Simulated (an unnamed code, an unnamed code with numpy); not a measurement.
## AlBAs2 (invented, CuAu-ordered zincblende type): pressure against V/V0, fitted and tested on a withheld row

System: AlBAs2 (invented, CuAu-ordered zincblende type), 1 B, 1 Al and 2 As in the cell, space group P-4m2. Cell as run: a = 3.612, b = 3.612, c = 5.378 Å, angles 90.0, 90.0, 90.0°, 4 atoms. From the study “AlBAs2 (invented, CuAu-ordered zincblende type): band edges against volume”.

Method: DFT LDA, scalar-relativistic, plane waves, PAW (unnamed code). Settings shared by all rows: cutoff 420 eV, 10×10×8 k-mesh. A parabola through the 4 points from 0.0 to 13.1 GPa with the conduction minimum at Γ–M gives a gap of 0.53 eV and a slope of -30 meV/GPa at zero pressure. Semilocal functionals usually give gaps that are too small, and light masses that are too light along with them. Spin–orbit coupling is left out, which can shift and split bands of the heavier elements. The structure was built on a prototype and is not known to exist; its stability against other structures was not tested.

Results; the value marked ? is withheld:

| V/V0 | pressure (GPa) |
| --- | --- |
| 0.85 | 22.49 |
| 0.9 | 13.05 |
| 0.94 | ? |
| 0.97 | 3.23 |
| 1 | 0.00 |
| 1.03 | -2.77 |
| 1.06 | -5.14 |

Q: What pressure should the row at V/V0 = 0.94 hold? Fit a suitable law to the other rows.

**Law.** The bulk modulus is B = −dP/d ln V, and it changes with volume, so the pressure is fitted as a parabola in u = ln(V/0.97). In symbols, P = c0 + c1 u + c2 u², with pressure in GPa.

**Fit.** Least squares on 6 rows gives c0 = 3.2248, c1 = -114.573 and c2 = 234.995.

| V/V0 | u | computed | fit | computed − fit |
| --- | --- | --- | --- | --- |
| 0.85 | -0.13206 | 22.49 | 22.454 | 0.036 |
| 0.9 | -0.074901 | 13.05 | 13.125 | -0.075 |
| 0.97 | 0 | 3.23 | 3.225 | 0.005 |
| 1 | 0.030459 | 0.00 | -0.047 | 0.047 |
| 1.03 | 0.060018 | -2.77 | -2.805 | 0.035 |
| 1.06 | 0.088728 | -5.14 | -5.091 | -0.049 |

At V = 0.97, where u = 0, the slope gives B = −dP/d ln V = 115 GPa. The fit crosses zero pressure at u = 0.03, V = 0.9995.

**Prediction.** At V/V0 = 0.94, u = -0.031416, so the law predicts 7.056 GPa. The computed value is 7.01 GPa, 0.046 below the prediction (0.7 % of it). The row lies between fitted rows, so this is an interpolation. The miss is about equal to the rms residual of the fit, 0.046.

Measured cost of this study's runs, whether or not they are used above (unnamed code, LDA, AlBAs2, 4 atoms, cutoff 420 eV), all on 4 threads of Arm Neoverse V1, shared host:

| run | k-mesh | dense mesh | runs | wall time |
| --- | --- | --- | --- | --- |
| SCF | 6×6×4 | – | 1 | 1.3 s |
| cell relaxation | 6×6×4 | – | 1 | 7 s |
| cell relaxation | 10×10×8 | – | 8 | 10 to 25 s each |
| SCF, dense-mesh levels and bands, from a saved state | 10×10×8 | 12×12×8 | 7 | 9.1 to 12 s each |
| SCF and states at listed k-points, from a saved state | 10×10×8 | – | 18 | 5.1 to 14 s each |

[Hosts, paths, dates, database ids (printed as entryN), source tags and the programs' standing remarks are cut or masked in the printed files.]
